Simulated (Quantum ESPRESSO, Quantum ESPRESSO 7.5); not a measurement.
# 2H-MoSe2, 1 layer: a series in biaxial strain

Aim: how the results for 2H-MoSe2, 1 layer change with biaxial strain.

Main program and level: Quantum ESPRESSO 7.5; plane-wave DFT, PBE, GBRV ultrasoft pseudopotentials.

## (1) The starting structure

The cell holds 3 atoms: 2 Se and 1 Mo. Its edges and angles: a = 3.320 Å, b = 3.320 Å, c = 18.531 Å, α = 90.0°, β = 90.0°, γ = 120.0°. It derives from MoSe2. Vacuum lies along c.

Set-up: Cell and atoms are first relaxed; each strained cell is then held and the atoms relax in it. A periodic run with 15 Å of vacuum in the starting cell gives the vacuum levels, and bands follow along a path.

Members -2, -1, 0, 1 and 2 took the same steps and show in the table alone.

## (2) Relaxing cell and ions of the reference

What the set-up leaves free in this member is relaxed.

File ref.relax.in:

```
&control
  prefix = 'ref.relax'
  outdir = './out'
  pseudo_dir = './pseudo'
  nstep = 80
  forc_conv_thr = 0.0004
  calculation = 'vc-relax'
  etot_conv_thr = 1e-06
/
&system
  ibrav = 0
  nat = 3
  ntyp = 2
  ecutwfc = 50
  ecutrho = 250
  occupations = 'smearing'
  smearing = 'fd'
  degauss = 0.004
/
&electrons
  conv_thr = 1e-09
  mixing_beta = 0.4
  electron_maxstep = 120
  mixing_mode = 'plain'
/
&ions
/
&cell
  cell_dofree = '2Dxy'
  press_conv_thr = 0.3
/
ATOMIC_SPECIES
  Se  78.9710  se_pbe_v1.uspp.F.UPF
  Mo  95.9500  mo_pbe_v1.uspp.F.UPF
CELL_PARAMETERS angstrom
  3.32000000000000 0.00000000000000 0.00000000000000
  -1.66000000000000 2.87520434056434 0.00000000000000
  0.00000000000000 0.00000000000000 18.53106367355032
ATOMIC_POSITIONS crystal
  Se  0.333333333300 0.666666666700 0.404725823197
  Mo  0.000000000000 0.000000000000 0.500000000000
  Se  0.333333333300 0.666666666700 0.595274176803
K_POINTS automatic
  12 12 1 0 0 0
```

Launch:

```
OMP_NUM_THREADS=1 mpirun -n 4 pw.x -nk 4 -in ref.relax.in > ref.relax.out
```

The program printed:

```text
Program PWSCF v.7.5 starts
[citation notice left out]

     Parallel version (MPI & OpenMP), running on       4 processor cores
     Number of MPI processes:                 4
     Threads/MPI process:                     1

     MPI processes distributed on     1 nodes
[...]
Current dimensions of program PWSCF are:
     Max number of different atomic species (ntypx) = 10
     Max number of k-points (npk) =  40000
     Max angular momentum in pseudopotentials (lmaxx) =  4
     Message from routine setup:
     using ibrav=0 with symmetry is DISCOURAGED, use correct ibrav instead

     K-points division:     npool     =       4
     Subspace diagonalization in iterative solution of the eigenvalue problem:
     a serial algorithm will be used

     G-vector sticks info
     --------------------
     sticks:   dense  smooth     PW     G-vecs:    dense   smooth      PW
     Sum         673     547    163                79713    57055    9369

     Using Slab Decomposition

     bravais-lattice index     =            0
     lattice parameter (alat)  =       6.2739  a.u.
     unit-cell volume          =    1193.7235 (a.u.)^3
     number of atoms/cell      =            3
     number of atomic types    =            2
     number of electrons       =        26.00
     number of Kohn-Sham states=           17
     kinetic-energy cutoff     =      50.0000  Ry
     charge density cutoff     =     250.0000  Ry
     scf convergence threshold =      1.0E-09
     mixing beta               =       0.4000
     number of iterations used =            8  plain     mixing
     energy convergence thresh.=      1.0E-06
     force convergence thresh. =      4.0E-04
     press convergence thresh. =      3.0E-01
     Exchange-correlation= SLA  PW   PBE  PBE
                           (   1   4   3   4   0   0   0)
     nstep                     =           80

     celldm(1)=   6.273891  celldm(2)=   0.000000  celldm(3)=   0.000000
     celldm(4)=   0.000000  celldm(5)=   0.000000  celldm(6)=   0.000000

     crystal axes: (cart. coord. in units of alat)
               a(1) = (   1.000000   0.000000   0.000000 )
               a(2) = (  -0.500000   0.866025   0.000000 )
               a(3) = (   0.000000   0.000000   5.581646 )

     reciprocal axes: (cart. coord. in units 2 pi/alat)
               b(1) = (  1.000000  0.577350 -0.000000 )
               b(2) = (  0.000000  1.154701  0.000000 )
               b(3) = (  0.000000 -0.000000  0.179159 )

     PseudoPot. # 1 for Se read from file:
     ./pseudo/se_pbe_v1.uspp.F.UPF
     Pseudo is Ultrasoft + core correction, Zval =  6.0
     Generated by new atomic code, or converted to UPF format
     Using radial grid of  877 points,  6 beta functions with:
                l(1) =   0
                l(2) =   0
                l(3) =   1
                l(4) =   1
                l(5) =   2
                l(6) =   2
     Q(r) pseudized with  8 coefficients,  rinner =    1.300   1.300   1.300
                                                       1.300   1.300

     PseudoPot. # 2 for Mo read from file:
     ./pseudo/mo_pbe_v1.uspp.F.UPF
     Pseudo is Ultrasoft + core correction, Zval = 14.0
     Generated by new atomic code, or converted to UPF format
     Using radial grid of  889 points,  6 beta functions with:
                l(1) =   0
                l(2) =   0
                l(3) =   1
                l(4) =   1
                l(5) =   2
                l(6) =   2
     Q(r) pseudized with  6 coefficients,  rinner =    1.000   1.000   1.000
                                                       1.000   1.000

     atomic species   valence    mass     pseudopotential
     Se                6.00    78.97100     Se( 1.00)
     Mo               14.00    95.95000     Mo( 1.00)

     12 Sym. Ops. (no inversion) found

   Cartesian axes

     site n.     atom                  positions (alat units)
         1        Se     tau(   1) = (  -0.0000000   0.5773503   2.2590361  )
         2        Mo     tau(   2) = (   0.0000000   0.0000000   2.7908228  )
         3        Se     tau(   3) = (  -0.0000000   0.5773503   3.3226095  )

     number of k points=    19  Fermi-Dirac smearing, width (Ry)=  0.0040
                       cart. coord. in units 2pi/alat
        k(    1) = (   0.0000000   0.0000000   0.0000000), wk =   0.0138889
        k(    2) = (   0.0000000   0.0962250   0.0000000), wk =   0.0833333
        k(    3) = (   0.0000000   0.1924501   0.0000000), wk =   0.0833333
        k(    4) = (   0.0000000   0.2886751   0.0000000), wk =   0.0833333
        k(    5) = (   0.0000000   0.3849002   0.0000000), wk =   0.0833333
        k(    6) = (   0.0000000   0.4811252   0.0000000), wk =   0.0833333
        k(    7) = (   0.0000000  -0.5773503   0.0000000), wk =   0.0416667
        k(    8) = (   0.0833333   0.1443376   0.0000000), wk =   0.0833333
        k(    9) = (   0.0833333   0.2405626   0.0000000), wk =   0.1666667
        k(   10) = (   0.0833333   0.3367877   0.0000000), wk =   0.1666667
[...]
k(   19) = (   0.3333333   0.5773503   0.0000000), wk =   0.0277778

     Dense  grid:    79713 G-vectors     FFT dimensions: (  32,  32, 180)

     Smooth grid:    57055 G-vectors     FFT dimensions: (  30,  30, 160)

     Estimated max dynamical RAM per process >     131.68 MB

     Estimated total dynamical RAM >     468.34 MB

     Initial potential from superposition of free atoms

     starting charge      25.9988, renormalised to      26.0000

     negative rho (up, down):  2.161E-03 0.000E+00
     Starting wfcs are   21 randomized atomic wfcs

     total cpu time spent up to now is        1.6 secs

     per-process dynamical memory:    64.8 Mb

     Self-consistent Calculation

     iteration #  1     ecut=    50.00 Ry     beta= 0.40
     Davidson diagonalization with overlap
     ethr =  1.00E-02,  avg # of iterations =  2.0

     Threshold (ethr) on eigenvalues was too large:
     Diagonalizing with lowered threshold

     Davidson diagonalization with overlap
     ethr =  7.50E-04,  avg # of iterations =  1.1

     negative rho (up, down):  2.243E-03 0.000E+00

     total cpu time spent up to now is        4.4 secs

     total energy              =    -226.60569065 Ry
     estimated scf accuracy    <       0.21110964 Ry

     iteration #  2     ecut=    50.00 Ry     beta= 0.40
[...]
negative rho (up, down):  2.174E-03 0.000E+00

[...]
total energy              =    -226.60759146 Ry
     estimated scf accuracy    <       0.70126758 Ry

[...]
Se               0.3333333333        0.6666666667        0.4079111218
Mo               0.0000000000        0.0000000000        0.5000000000
Se               0.3333333333        0.6666666667        0.5920888782

[...]
NEW-OLD atomic charge density approx. for the potential
     New effective cutoffs (rho, wfc):  251.83   50.46

     negative rho (up, down):  2.203E-03 0.000E+00

     total cpu time spent up to now is       43.5 secs

     per-process dynamical memory:    68.8 Mb

     Self-consistent Calculation

     iteration #  1     ecut=    50.00 Ry     beta= 0.40
     Davidson diagonalization with overlap
     ethr =  1.00E-06,  avg # of iterations =  7.8

     negative rho (up, down):  2.194E-03 0.000E+00

     total cpu time spent up to now is       46.5 secs

     total energy              =    -226.69390535 Ry
     estimated scf accuracy    <       0.00061624 Ry

[...]
iteration #  8     ecut=    50.00 Ry     beta= 0.40
[...]
negative rho (up, down):  2.181E-03 0.000E+00

[...]
End of self-consistent calculation

[...]
the Fermi energy is     0.8202 ev

!    total energy              =    -226.69414767 Ry
     estimated scf accuracy    <          2.1E-10 Ry
     smearing contrib. (-TS)   =      -0.00000001 Ry
     internal energy E=F+TS    =    -226.69414766 Ry

     The total energy is F=E-TS. E is the sum of the following terms:
     one-electron contribution =    -891.44632272 Ry
     hartree contribution      =     447.29755813 Ry
     xc contribution           =     -78.76028429 Ry
     ewald contribution        =     296.21490122 Ry

     convergence has been achieved in   8 iterations

     negative rho (up, down):  2.181E-03 0.000E+00

     Forces acting on atoms (cartesian axes, Ry/au):

     atom    1 type  1   force =    -0.00000000   -0.00000000    0.01955839
     atom    2 type  2   force =     0.00000000    0.00000000    0.00000000
     atom    3 type  1   force =    -0.00000000   -0.00000000   -0.01955839

     Total force =     0.027660     Total SCF correction =     0.000022

     Computing stress (Cartesian axis) and pressure

     negative rho (up, down):  2.181E-03 0.000E+00
          total   stress  (Ry/bohr**3)                   (kbar)     P=       -6.74
  -0.00001509  -0.00000000   0.00000000           -2.22       -0.00        0.00
   0.00000000  -0.00001509   0.00000000            0.00       -2.22        0.00
   0.00000000   0.00000000  -0.00010720            0.00        0.00      -15.77

     Energy error            =      3.6E-03 Ry
     Gradient error          =      2.0E-02 Ry/Bohr
     Cell gradient error     =      2.2E+00 kbar

     number of scf cycles    =   3
     number of bfgs steps    =   2

     enthalpy           old  =    -226.6905730859 Ry
     enthalpy           new  =    -226.6941476706 Ry

     CASE: enthalpy          _new < enthalpy          _old

     new trust radius        =       0.0602055013 bohr
     new conv_thr            =       0.0000000005 Ry

     new unit-cell volume =   1178.75605 a.u.^3 (   174.67363 Ang^3 )
     density =      2.41363 g/cm^3

CELL_PARAMETERS (angstrom)
   3.299120492   0.000000000   0.000000000
  -1.649560246   2.857122156   0.000000000
   0.000000000   0.000000000  18.531063674

ATOMIC_POSITIONS (crystal)
Se               0.3333333333        0.6666666667        0.4096303636
Mo               0.0000000000        0.0000000000        0.5000000000
Se               0.3333333333        0.6666666667        0.5903696364

[...]
NEW-OLD atomic charge density approx. for the potential
     New effective cutoffs (rho, wfc):  252.58   50.63

     negative rho (up, down):  2.187E-03 0.000E+00

     total cpu time spent up to now is       61.7 secs

     per-process dynamical memory:    68.8 Mb

[...]
!    total energy              =    -226.69527692 Ry
[...]
Total force =     0.000944     Total SCF correction =     0.000013
[...]
number of bfgs steps    =   3
[...]
new trust radius        =       0.0052346366 bohr
[...]
!    total energy              =    -226.69532523 Ry
[...]
Total force =     0.001148     Total SCF correction =     0.000000
[...]
number of bfgs steps    =   4
[...]
new trust radius        =       0.0057581003 bohr
[...]
!    total energy              =    -226.69536791 Ry
[...]
Total force =     0.001833     Total SCF correction =     0.000007
[...]
number of bfgs steps    =   5
[...]
new trust radius        =       0.0086371504 bohr
[...]
!    total energy              =    -226.69542027 Ry
[...]
Total force =     0.001926     Total SCF correction =     0.000008
[...]
number of bfgs steps    =   6
[...]
new trust radius        =       0.0129557256 bohr
[...]
!    total energy              =    -226.69546767 Ry
[...]
Total force =     0.001249     Total SCF correction =     0.000005
[...]
number of bfgs steps    =   7
[...]
new trust radius        =       0.0074547313 bohr
[...]
!    total energy              =    -226.69547628 Ry
[...]
Total force =     0.000334     Total SCF correction =     0.000005
[...]
number of bfgs steps    =   8
[...]
new trust radius        =       0.0004488558 bohr
[...]
!    total energy              =    -226.69547643 Ry
[...]
Total force =     0.000117     Total SCF correction =     0.000000
[...]
Self-consistent Calculation

     iteration #  1     ecut=    50.00 Ry     beta= 0.40
     Davidson diagonalization with overlap
     ethr =  1.00E-06,  avg # of iterations = 12.6

     negative rho (up, down):  2.309E-03 0.000E+00

     total cpu time spent up to now is      182.4 secs

     total energy              =    -226.62021325 Ry
     estimated scf accuracy    <       0.20994560 Ry

[...]
iteration # 13     ecut=    50.00 Ry     beta= 0.40
[...]
negative rho (up, down):  2.281E-03 0.000E+00

[...]
End of self-consistent calculation

          k = 0.0000 0.0000 0.0000 (  7057 PWs)   bands (ev):

   -60.8550 -34.9921 -34.8304 -34.8304 -14.1601 -13.1633  -5.3640  -2.1217
    -2.1217  -1.8182  -1.1475  -1.1475  -0.2488   2.8377   2.8377   3.0741
     3.0741

          k =-0.0000 0.0963 0.0000 (  7059 PWs)   bands (ev):

   -60.8536 -34.9887 -34.8467 -34.8341 -14.0679 -13.1126  -5.2495  -2.3649
    -2.1168  -2.0285  -1.3008  -0.9953  -0.2793   2.5689   2.6600   2.9322
     2.9805

          k =-0.0000 0.1925 0.0000 (  7088 PWs)   bands (ev):

   -60.8497 -34.9795 -34.8912 -34.8444 -13.8041 -12.9681  -4.9438  -2.9652
    -2.6631  -1.7678  -1.6657  -1.0104  -0.4406   2.0635   2.3062   2.5962
     3.3017

          k =-0.0000 0.2888 0.0000 (  7102 PWs)   bands (ev):

   -60.8443 -34.9669 -34.9514 -34.8583 -13.4097 -12.7536  -4.6299  -3.6265
    -3.3109  -2.0794  -1.3989  -1.3278  -0.7713   1.8307   2.2373   2.5171
     3.6232

          k =-0.0000 0.3851 0.0000 (  7112 PWs)   bands (ev):

   -60.8390 -35.0109 -34.9543 -34.8722 -12.9620 -12.5144  -4.8643  -3.9837
    -3.8163  -2.4307  -1.6404  -1.0239  -0.9711   1.9372   1.9871   2.9788
     3.8491

          k =-0.0000 0.4814 0.0000 (  7120 PWs)   bands (ev):

   -60.8350 -35.0541 -34.9450 -34.8824 -12.5855 -12.3192  -5.3777  -4.5039
    -3.7804  -2.6600  -1.8148  -0.8319  -0.7593   1.8881   2.1638   3.3748
     3.9691

[...]
-60.8317 -35
[key lines of the parts left out:]
total energy              =    -226.69547386 Ry
the Fermi energy is     0.7321 ev
convergence has been achieved in   6 iterations
```

It took 3.5 min on 4 MPI ranks of Arm Neoverse V1, shared host; peak memory 0.61 GiB; 14 min of CPU time.

Step by step:

| step | energy less that of the first step (eV) | largest force (eV/Å) | volume (Å³) |
| --- | --- | --- | --- |
| 1 | 0.0000 | 1.3657 | 176.89 |
| 2 | -0.0721 | 0.9730 | 176.03 |
| 3 | -0.1207 | 0.5029 | 175.23 |
| 4 | -0.1361 | 0.0172 | 174.67 |
| 5 | -0.1368 | 0.0209 | 174.94 |
| 6 | -0.1373 | 0.0333 | 175.23 |
| 7 | -0.1381 | 0.0350 | 175.67 |
| 8 | -0.1387 | 0.0227 | 176.34 |
| 9 | -0.1388 | 0.0061 | 176.72 |
| 10 | -0.1388 | 0.0021 | 176.71 |
| 11 | -0.1388 | 0.0021 | 176.71 |

| cell as run | before | after | change |
| --- | --- | --- | --- |
| a (Å) | 3.320 | 3.318 | -0.1 % |
| b (Å) | 3.320 | 3.318 | -0.1 % |

The atoms that moved most (Å, along periodic axes as changes of fractional coordinates times the final cell, across vacuum about the mean position):

| atom | dx | dy | dz | length |
| --- | --- | --- | --- | --- |
| Se1 | 0.000 | 0.000 | 0.096 | 0.096 |
| Se3 | 0.000 | 0.000 | -0.096 | 0.096 |

Final coordinates:

```cif
data_structure
_symmetry_space_group_name_H-M 'P 1'
_symmetry_Int_Tables_number 1
_cell_length_a 3.3183
_cell_length_b 3.3183
_cell_length_c 18.5311
_cell_angle_alpha 90.000
_cell_angle_beta 90.000
_cell_angle_gamma 120.000
_cell_volume 176.71
loop_
_atom_site_label
_atom_site_type_symbol
_atom_site_fract_x
_atom_site_fract_y
_atom_site_fract_z
_atom_site_occupancy
Se1 Se 0.33333 0.66667 0.40993 1
Mo2 Mo 0.00000 0.00000 0.50000 1
Se3 Se 0.33333 0.66667 0.59007 1
```

 The last row is no step: it is a fresh SCF in the final cell with a new plane-wave basis, +0 meV from the row before.

This step gave:

| Quantity | Value |
| --- | --- |
| free energy | -3084.3490 eV |
| Fermi energy | 0.7321 eV |

(Part 1 of 6 ends here.)

[Logs are printed without paths, hosts, clocks, repeated set-up lines and the standing remarks that a program may print on its own settings, such as how far it seeks lower states.]

[Hosts, paths, dates, database ids (printed as entryN), source tags and the programs' standing remarks are cut or masked in the printed files.]

[Maps of the electrostatic potential energy from the unnamed code leave out the sawtooth potential of an applied field or a dipole correction, so their vacuum need not be flat; planar profiles and work functions include it.]
